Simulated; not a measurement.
Records of electronic-structure calculations.

```
SiPb (model cell, started as zinc blende): the cell at rest
1.0
     0.00000    3.09372    3.09372
     3.09372    0.00000    3.09372
     3.09372    3.09372    0.00000
Pb Si
1 1
Direct
  0.00000 0.00000 0.00000
  0.25000 0.25000 0.25000
# method: DFT PBEsol, scalar-relativistic, plane waves, PAW
# program: unnamed code
# settings of one run: cutoff 420 eV, 12×12×12 k-mesh, Methfessel-Paxton occupations, smearing width 0.2 eV
# cost: 4 runs, 2.9 s in all on 8 threads of AMD EPYC 9R45, shared host (the runs of this entry)
# notes: The structure was built from a prototype and need not be the compound’s stable phase. Spin-orbit coupling is left out, which can matter for the heavy elements here. The starting cell was built on a prototype and not taken from a measurement, so the phase need not exist.
# space group after relaxation (within 0.01 Å): F-43m
# lattice constant a: 6.187 Å
# lattice constant b: 6.187 Å
# lattice constant c: 6.187 Å
# volume per atom: 29.6 Å³
```

[Logs are printed without paths, hosts, clocks, repeated set-up lines and the standing remarks that a program may print on its own settings, such as how far it seeks lower states.]

[Hosts, paths, dates, database ids (printed as entryN), source tags and the programs' standing remarks are cut or masked in the printed files.]
